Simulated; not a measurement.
**Resistivity from frozen vibrations: Be(0001) with 2 thermally displaced layers, 2x2**

Wanted: the phonon-limited resistivity of Be at 300 K by the Landauer route.

Program: an electronic-structure code. Level of theory: plane-wave DFT, PBE, PAW files; ballistic transport by layer matching (Landauer), zero bias; PAW set soft_1. Results are calculated unless marked as measured.

### Step 1. Starting point

The cell holds 48 atoms: 48 Be. Cell: a = 4.573 Å, b = 4.573 Å, c = 21.500 Å, α = 90.0°, β = 90.0°, γ = 120.0°. It derives from Be. Regions: lead, 40 atoms (40 Be); scattering region, 8 atoms (8 Be). The structure is stacked along c, and the current runs across the ab planes.

### Step 2. With 2 displaced layers

Each atom of 2 layers is moved at random, by amounts drawn from a normal law 0.0598 Å wide in each direction from the Debye model (1440 K) at 300 K. The layers about the cell's end stay perfect and serve as the lead. Disorder leaves little or no symmetry, which makes such runs dear. Energies from -0.05 to 0.05 eV in steps of 0.05 eV are too few for the program's thermal sum, so it prints no conductance; for a metal the transmission near the Fermi level serves, at a fraction of the cost.

File input.yaml:

```yaml
crystal:
  lattice:
    - [4.5732, 0.0, 0.0]
    - [-2.2866, 3.9605073766, 0.0]
    - [0.0, 0.0, 21.4998]
  atoms:
    - { symbol: Be, position: [0.1666666667, 0.3333333333, 0.0416666667] }
    - { symbol: Be, position: [0.1666666667, 0.8333333333, 0.0416666667] }
    - { symbol: Be, position: [0.6666666667, 0.3333333333, 0.0416666667] }
    - { symbol: Be, position: [0.6666666667, 0.8333333333, 0.0416666667] }
    - { symbol: Be, position: [0.3333333333, 0.1666666667, 0.125] }
    - { symbol: Be, position: [0.3333333333, 0.6666666667, 0.125] }
    - { symbol: Be, position: [0.8333333333, 0.1666666667, 0.125] }
    - { symbol: Be, position: [0.8333333333, 0.6666666667, 0.125] }
    - { symbol: Be, position: [0.1666666667, 0.3333333333, 0.2083333333] }
    - { symbol: Be, position: [0.1666666667, 0.8333333333, 0.2083333333] }
    - { symbol: Be, position: [0.6666666667, 0.3333333333, 0.2083333333] }
    - { symbol: Be, position: [0.6666666667, 0.8333333333, 0.2083333333] }
    - { symbol: Be, position: [0.3333333333, 0.1666666667, 0.2916666667] }
    - { symbol: Be, position: [0.3333333333, 0.6666666667, 0.2916666667] }
    - { symbol: Be, position: [0.8333333333, 0.1666666667, 0.2916666667] }
    - { symbol: Be, position: [0.8333333333, 0.6666666667, 0.2916666667] }
    - { symbol: Be, position: [0.1666666667, 0.3333333333, 0.375] }
    - { symbol: Be, position: [0.1666666667, 0.8333333333, 0.375] }
    - { symbol: Be, position: [0.6666666667, 0.3333333333, 0.375] }
    - { symbol: Be, position: [0.6666666667, 0.8333333333, 0.375] }
    - { symbol: Be, position: [0.3339804955, 0.1646707056, 0.4601157792] }
    - { symbol: Be, position: [0.3306592289, 0.6585732838, 0.4593397369] }
    - { symbol: Be, position: [0.8575504706, 0.1809760322, 0.4563746737] }
    - { symbol: Be, position: [0.8120671676, 0.657249666, 0.4584483532] }
    - { symbol: Be, position: [0.134591475, 0.3300276287, 0.5381990053] }
    - { symbol: Be, position: [0.1529735838, 0.8251101708, 0.5407863294] }
    - { symbol: Be, position: [0.6799283532, 0.3490845789, 0.5413089247] }
    - { symbol: Be, position: [0.6795212519, 0.8232829637, 0.5426450013] }
    - { symbol: Be, position: [0.3333333333, 0.1666666667, 0.625] }
    - { symbol: Be, position: [0.3333333333, 0.6666666667, 0.625] }
    - { symbol: Be, position: [0.8333333333, 0.1666666667, 0.625] }
    - { symbol: Be, position: [0.8333333333, 0.6666666667, 0.625] }
    - { symbol: Be, position: [0.1666666667, 0.3333333333, 0.7083333333] }
    - { symbol: Be, position: [0.1666666667, 0.8333333333, 0.7083333333] }
    - { symbol: Be, position: [0.6666666667, 0.3333333333, 0.7083333333] }
    - { symbol: Be, position: [0.6666666667, 0.8333333333, 0.7083333333] }
    - { symbol: Be, position: [0.3333333333, 0.1666666667, 0.7916666667] }
    - { symbol: Be, position: [0.3333333333, 0.6666666667, 0.7916666667] }
    - { symbol: Be, position: [0.8333333333, 0.1666666667, 0.7916666667] }
    - { symbol: Be, position: [0.8333333333, 0.6666666667, 0.7916666667] }
    - { symbol: Be, position: [0.1666666667, 0.3333333333, 0.875] }
    - { symbol: Be, position: [0.1666666667, 0.8333333333, 0.875] }
    - { symbol: Be, position: [0.6666666667, 0.3333333333, 0.875] }
    - { symbol: Be, position: [0.6666666667, 0.8333333333, 0.875] }
    - { symbol: Be, position: [0.3333333333, 0.1666666667, 0.9583333333] }
    - { symbol: Be, position: [0.3333333333, 0.6666666667, 0.9583333333] }
    - { symbol: Be, position: [0.8333333333, 0.1666666667, 0.9583333333] }
    - { symbol: Be, position: [0.8333333333, 0.6666666667, 0.9583333333] }
kpoints:
  mp_grid: { grid: [6, 6, 1] }
hamiltonian:
  xc: pbe
  pseudopotentials: { kind: paw, paw: { folder: soft_1 } }
scf:
  occupations: { method: fermi_dirac, width: 0.1 }
output:
  transmission:
    leads: [[0, 8]]
    kmesh: [12, 12]
    e_range: [-0.05, 0.05]
    de: 0.05
  write_potential: true
  write_density: true
  volumetric_format: npy
  elf: true
```

On the command line:

```sh
$ dft run input.yaml --threads 4 --pin off --max-ram 15360MiB --backend cpu --events-out ev --progress --plain --runs-dir out
```

Numbers of over 12 decimals in the logs are rounded to 6 here.

The log of the run:

```text
Engine: dft, aarch64-unknown-linux-gnu
Pseudopotentials: kind: paw
Pseudopotential: Be, paw, valence charge 2, recommended cutoff 420 eV (normal), soft_1/Be.paw
Functional definition: PBE
  parameter kappa = 0.804
  parameter beta = 0.066725
  exchange = pbe_x(kappa = kappa, mu = beta*pi^2/3)
  correlation = pbe_c(beta = beta)
Crystal: 48 atoms, lattice volume = 389.409 Å³
Basis set: ecut = 420 eV, 7661 PW (Γ)
Bands: 96, of which v1, the nominal top of the filled ones, is band 48 counted from 1 (47 counted from 0)
Symmetry: 1 space group operations
Space group: P1 (ITA 1), of the structure as read, at distance tolerance 7.3e-5 Å
k-points: 20 of 36 (time reversal used)
Non-local potential: Be, projectors of the file, l = 0: 2, l = 1: 2, l = 2: 1
PAW form: soft (Blöchl's): semilocal exchange-correlation on the pseudo side does not see the compensation charge
PAW one-centre angular grid: Be, 110 points (default); XC on 64 Gauss nodes
Initial density: superposition of atomic densities (chi_scale 0.1, normalization cell)
Initial wavefunctions: pseudopotential atomic-orbital guess
Functional: x = pbe(κ = 0.804, μ = 0.219515), c = pbe(β = 0.066725)
SCF iter   1: F=—  HF=-4453.525093 eV  |F-HF|=—  |Δ(HF+E_count)|=         —  Δρ=1.51e-2  dr2=9.10e-1  ethr=3.10e-3  ⟨swp⟩=9.5  Hψ=13592  notcnv=0  defer=177
preconditioner: auto → Kerker (q_TF=auto, 2.160 Å⁻¹)  [metal: Δε(μ)=0.045 eV  Ē_g=9.209 eV  σ=0.100 eV  W_gap=0.11  n_scr=80 (ndim 8)  ℏωp=18.4 eV  f_vac=0.000  D(μ)=3.10/eV (n_scr^D=8)]
SCF iter   2: F=—  HF=-4452.670445 eV  |F-HF|=—  |Δ(HF+E_count)|=   8.55e-1  Δρ=9.17e-3  dr2=3.32e-1  ethr=9.48e-4  ⟨swp⟩=1.6  Hψ=2383  notcnv=0  defer=343
SCF iter   3: F=—  HF=-4452.396406 eV  |F-HF|=—  |Δ(HF+E_count)|=   2.74e-1  Δρ=1.07e-3  dr2=4.36e-3  ethr=3.46e-4  ⟨swp⟩=2.3  Hψ=2343  notcnv=0  defer=343
SCF iter   4: F=—  HF=-4452.395084 eV  |F-HF|=—  |Δ(HF+E_count)|=   1.32e-3  Δρ=6.77e-5  dr2=6.79e-5  ethr=4.55e-6  ⟨swp⟩=1.0  Hψ=1503  notcnv=0  defer=343
SCF iter   5: F=—  HF=-4452.395146 eV  |F-HF|=—  |Δ(HF+E_count)|=   6.11e-5  Δρ=1.85e-5  dr2=2.39e-5  ethr=7.08e-8  ⟨swp⟩=1.2  Hψ=1774  notcnv=0  defer=375
SCF iter   6: F=—  HF=-4452.395144 eV  |F-HF|=—  |Δ(HF+E_count)|=   1.24e-6  Δρ=6.30e-6  dr2=3.82e-6  ethr=2.49e-8  ⟨swp⟩=1.0  Hψ=1503  notcnv=0  defer=375
SCF iter   7: F=-4452.395144 eV  HF=-4452.395144 eV  |F-HF|=8.08e-8  |Δ(HF+E_count)|=   1.98e-7  Δρ=1.21e-6  dr2=8.36e-8  ethr=1.04e-10  ⟨swp⟩=10.2  Hψ=8681  notcnv=0
SCF 1 converged in 7 iterations: F = -4452.395144 eV  dr2 = 8.36e-8
  greatest PAW one-centre occupation: 0.361 electrons in one spin orbital (limit 2), on the Be atom at site 24 (counted from 0), in its partial waves of l = 0
transmission: 210 of 2072 steps passed
transmission: 420 of 2072 steps passed
[...]
transmission: 2072 of 2072 steps passed
SCF converged after 7 iterations
Free energy (F): -4452.395144 eV
Harris-Foulkes:  -4452.395144 eV  (|F-HF|=8.08e-8)
Internal energy: -4452.296403 eV  (E = F + TS)
E sigma→0 (E₀):  -4452.345773 eV
Entropy (-TS):   -0.098741 eV (-2.057 meV/atom)
Fermi energy:    8.265512 eV
--- Per-component energies (eV) ---
  E_band       = 278.230762
  E_kinetic    = 1008.479034
  E_local      = 145.367961  (includes V_loc(G=0)·N_el)
  E_nonlocal   = 180.281789
  E_hartree    = 2.455744
  E_xc         = -974.964289
  E_vxc        = -986.895021  (∫ρ·V_xc dr)
  E_paw        = -2828.584786  (= ΣΔE_a)
  E_vpaw       = -73.914321  (= ΣTr[D̂ρ^β])
  E_aug_tail   = -0.000030  (compensation charges beyond the density's cutoff)
  E_ewald      = -1985.331825
  E_smearing   = -0.098741  (= −TS)
  E_closure    = -0.000000  (closes the sum)
  Σ components = -4452.395144   (vs F -4452.395144, Δ=0.00e0)
--- Band table (eV; the first three rows and the last of 20) ---
  k-point 0: bands = [... 44 lower, 4.7663, 4.7675, 4.7986, 4.9527, 8.9802, 9.3082, 9.3253, 9.3458, ... 44 higher]
  k-point 1: bands = [... 44 lower, 5.5300, 5.9189, 5.9309, 6.3800, 9.0395, 9.3990, 9.4517, 9.4859, ... 44 higher]
  k-point 2: bands = [... 44 lower, 6.6558, 7.0297, 7.0716, 7.6142, 8.3524, 9.1864, 9.7027, 9.7603, ... 44 higher]
  k-point 19: bands = [... 44 lower, 7.3304, 7.3345, 8.6342, 8.6833, 9.1632, 9.2238, 9.6134, 9.7203, ... 44 higher]
--- Transmission ---
  basis      : 163 plane waves across, 28 finite elements along
  points     : 74, standing for a mesh of 12 x 12
  energies   : 3 from -0.050000 to 0.050000 eV about the Fermi level, 0.050000 eV apart; the leads are filled to 0.000000 eV, and channels, transmission and decay are at 0.000000 eV
  crystal 0  : Be8, at the sites [0, 8], period 3.5833 Å, over 17.92 Å; its Hamiltonian steps by up to 8.2 meV
    offset         : up to 0.0000 Å between an atom of the period and one for which it stands
    channels       : 5.555556e-1 a spin
    conductance    : none, the energies end too early or step too widely for 300 K: set another output.transmission.e_range or a lower de, or, where they end at an eighth of basis.ecutwfc, a higher one
    slowest decay  : 0.0301 /Å at (0.0000, 0.3333)
  junction   : crystal 0 to crystal 0, 0.65 to 18.57 Å
    transmission   : 5.531165e-1 a spin
    conductance    : none, the energies end too early or step too widely for 300 K: set another output.transmission.e_range or a lower de, or, where they end at an eighth of basis.ecutwfc, a higher one
```

Elapsed: 2.1 min, on 4 threads of Arm Neoverse V1, shared host; peak memory 1.3 GiB; 7.6 min of CPU time.

In the SCF lines HF is the Harris–Foulkes energy and dr2 the Hartree energy of the density residual, in eV; the loop may stop once dr2 is under the threshold and the program's other checks hold. Hψ counts applications of the Hamiltonian.

Numbers from this step:

* free energy: -4452.3951 eV
* energy at zero smearing: -4452.3458 eV
* Fermi energy: 8.266 eV
* cell area: 18.11 Å²
* transmission per spin nearest the Fermi level: 0.5531
* open channels per spin nearest the Fermi level: 0.5556
* step of the lead's potential: 8.2 meV

Per spin. The transmission, zone mean by energy, zero at the Fermi level:

```csv
energy (eV),"transmission, zone mean"
-0.0500,0.553
0.0000,0.553
0.0500,0.428
```

Per spin. Open channels, zone mean, lead against energy, zero at the Fermi level:

```
energy (eV)  open channels, zone mean, lead
    -0.0500                           0.556
     0.0000                           0.556
     0.0500                           0.431
```

Transmission over k1 and k2. At 0.0000 eV from the Fermi level.

Ten even steps from '0' (0.00) to '9' (1.98):
```
500550059559
500505005555
055000055055
550000000559
505000000505
900000000000
550500000050
595500000005
055055000055
555550050500
595595005500
955055955055
```
Columns: k1 (b1) from -0.5 to 0.417; rows upwards: k2 (b2) from -0.5 to 0.417.

Open channels over k1 and k2. At 0.0000 eV from the Fermi level.

Ten even steps from '_' (0.00) to '@' (2.00):
```
++____++++____++@@++++@@
++____++__++____++++++++
__++++________++++__++++
++++______________++++@@
++__++____________++__++
@@______________________
++++__++____________++__
++@@++++______________++
__++++__++++________++++
++++++++++____++__++____
++@@++++@@++____++++____
@@++++__++++@@++++__++++
```
Columns: k1 (b1) from -0.5 to 0.417; rows upwards: k2 (b2) from -0.5 to 0.417.

ELF in the ca plane at fractional y = 0.165, with atoms of Be within 0.2 Å of it. It is the smooth field of the valence electrons, not physical close to the nuclei.

Ten even steps from '0' (0.00) to '9' (0.77), each cell a mean:
```
12688888621378888841148888874115888887312688
00589998400169999820028999972003899996100489
01689998510278999840037999973004899997101589
45777677754577667764467766776446776677545777
77764357777776435777777534677777753467777775
66775467766777556776677655677667765577766776
13688888621378888851147888874125888887312688
00589998400169999830027999862003899996100489
01689998510279999840027888862004899997101589
35777677744577767764467776775446876777545777
77764347777776435777887634677777753467777774
67775457766776546776678644677667764577766775
```
Columns run along c (16.0 Å, from fractional 0.13 to 0.87 of the cell), rows up along a (4.6 Å). Atoms in or near the plane, at fractional coordinates: Be at (0.29, 0.33), Be at (0.29, 0.83), Be at (0.46, 0.33), Be at (0.46, 0.86), Be at (0.62, 0.33), Be at (0.62, 0.83), Be at (0.79, 0.33), Be at (0.79, 0.83).

Valence density in the ca plane at fractional y = 0.165, with atoms of Be within 0.2 Å of it. It is the smooth field of the valence electrons, not physical close to the nuclei.

Ten even steps from '0' (0.11 e/Å³) to '9' (0.30 e/Å³), each cell a mean:
```
56888888865788889985589999887567888888756888
04888988830588899971179999986127888888503888
25888888842688898874467888886347888888625888
77777877777777787776666667777777778777777777
77777677777777666666665555667777776677777777
77777777777777777666766665667777777777777777
56888888765788888775577766677557888888756888
04888988830588888872068776675127889888503888
25888888842688888874378776666237888888625888
77777877777777777777788776666677778877777777
77777677777777667778888766666777776677777777
77777777777777777888898887777777777777777777
```
Columns run along c (16.0 Å, from fractional 0.13 to 0.87 of the cell), rows up along a (4.6 Å). Atoms in or near the plane, at fractional coordinates: Be at (0.29, 0.33), Be at (0.29, 0.83), Be at (0.46, 0.33), Be at (0.46, 0.86), Be at (0.62, 0.33), Be at (0.62, 0.83), Be at (0.79, 0.33), Be at (0.79, 0.83).

Electrostatic potential energy in the ca plane at fractional y = 0.165, with atoms of Be within 0.2 Å of it. With pseudopotentials it is smooth inside the atoms' cores, unlike the true potential.

Ten even steps from '0' (-31 eV) to '9' (8 eV), each cell a mean:
```
25899999843589999962269988996337999998534899
01799999610289999840048999983005999998201699
02799999720389999962269999984116999998302799
67998889976799889987799988998668998899767998
99997689999999768999999977999999986799999997
88998789988999778998899988999889987799988998
35899999843589999973369999996337999998534899
01799999610289999950038999983005999998201699
02799999720389999961148999984116999998302799
67998889876799889986689989998668998899767998
99997679999999768999999867999999986799999997
89998789988999778998899867999889987799988998
```
Columns run along c (16.0 Å, from fractional 0.13 to 0.87 of the cell; values clipped at the 3rd and 97th percentile), rows up along a (4.6 Å). Atoms in or near the plane, at fractional coordinates: Be at (0.29, 0.33), Be at (0.29, 0.83), Be at (0.46, 0.33), Be at (0.46, 0.86), Be at (0.62, 0.33), Be at (0.62, 0.83), Be at (0.79, 0.33), Be at (0.79, 0.83).

Over the solved energies the transmission per spin lies between 0.428 and 0.553, out of 0.514 channels of the lead on average (up to 0.556).

(Continued in part 2 of 2.)

[Logs are printed without paths, hosts, clocks, repeated set-up lines and the standing remarks that a program may print on its own settings, such as how far it seeks lower states.]

[Hosts, paths, dates, database ids (printed as entryN), source tags and the programs' standing remarks are cut or masked in the printed files.]
